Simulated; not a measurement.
# Calculated records

Some values are withheld and marked by numbers in brackets.

1T-BiTeI monolayer in a perpendicular field. The cell holds 3 atoms: 1 I, 1 Bi and 1 Te. Cell: a = 4.339 Å, b = 4.339 Å, c = 21.818 Å, α = 90.0°, β = 90.0°, γ = 120.0°. Vacuum lies along c. The calculation used plane-wave DFT, PBE-D3(BJ), built-in PAW (and 1 further level or step), with cutoff 420 eV, 12×12×1 k-mesh, smearing width 0.02585 eV, 1 layers, stack 1T-BiTeI monolayer in one of its runs. The gap without field is 1.63 eV. The ionisation energy, upper face is 5.54 eV, the electron affinity, upper face is 3.92 eV and the step between the vacuum levels is [1]. The equivalent conductor thickness, atoms held is 6.11 Å. It took 4 runs, 2.4 min in all on 2 threads of Intel Xeon Platinum 8488C (Sapphire Rapids), shared host (the runs of this entry). The program's warnings: xc potential rough in thin density. Semilocal functionals give gaps that are too small, and excitons are not included. Spin-orbit coupling is left out, which matters for the bands of elements this heavy.

Q: Give the missing entries.

[1] step between the vacuum levels (1T-BiTeI monolayer): -0.370 eV. The two faces differ: the vacuum level above lies 0.37 eV lower than the one below.

[Hosts, paths, dates, database ids (printed as entryN), source tags and the programs' standing remarks are cut or masked in the printed files.]

[Maps of the electrostatic potential energy from the program leave out the sawtooth potential of an applied field or a dipole correction, so their vacuum need not be flat; planar profiles and work functions include it.]
